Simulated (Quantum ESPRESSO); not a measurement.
# Calculated records

**two Co on Sn sites of SnO2, 5.84 Å apart: which magnetic order is lowest**

The cell holds 18 atoms: 2 Co, 4 Sn and 12 O. Cell: a = 4.737 Å, b = 4.737 Å, c = 9.558 Å, α = 90.0°, β = 90.0°, γ = 90.0°. It derives from SnO2.

| Quantity | Value |
| --- | --- |
| method | PBE; plane waves with GBRV 1.5 PBE potentials, no spin-orbit coupling (and 1 further level or step) |
| program | Quantum ESPRESSO 7.5 |
| settings of one run | GBRV 1.5 PBE, cutoff 544.23 eV, 5×5×3 k-mesh, 105 bands, fermi-dirac occupations, smearing width 0.05 eV, collinear spin, SCF threshold 3.60e-8, mesh matched on, starting moments on Co, summing to 5.4 μB |
| cost | 2 runs, 14 min in all on 4 MPI ranks of Arm Neoverse V1, shared host (the runs of this entry) |
| notes | The run is spin-polarised, with a total moment of 2.06 μB a cell (absolute 2.48). No Hubbard term acts here. In such compounds local and semilocal functionals without one often delocalise the d electrons, and can shrink or lose moments and miss the size, sign and order of the couplings. The smearing term is large for its width, so states at the Fermi level are partly filled: at this level the cell is a metal or has a gap of a few widths at most. The cell was built by rule and the atoms were not relaxed, which can move these energies. |
| lowest state found | ferromagnetic (from ferro ++) |
| largest site moment | 0.791 μB |
| next state with moments | antiferromagnetic, 0.479 meV a seeded atom higher |

The two lowest states lie so close that the mesh, the smearing, the functional or spin–orbit coupling could swap them. This is the lowest of 2 collinear or spinless starts, no proof of the ground state.

[Hosts, paths, dates, database ids (printed as entryN), source tags and the programs' standing remarks are cut or masked in the printed files.]

[Where a cell is said to come from a database of computed structures, the database is the Materials Project.]
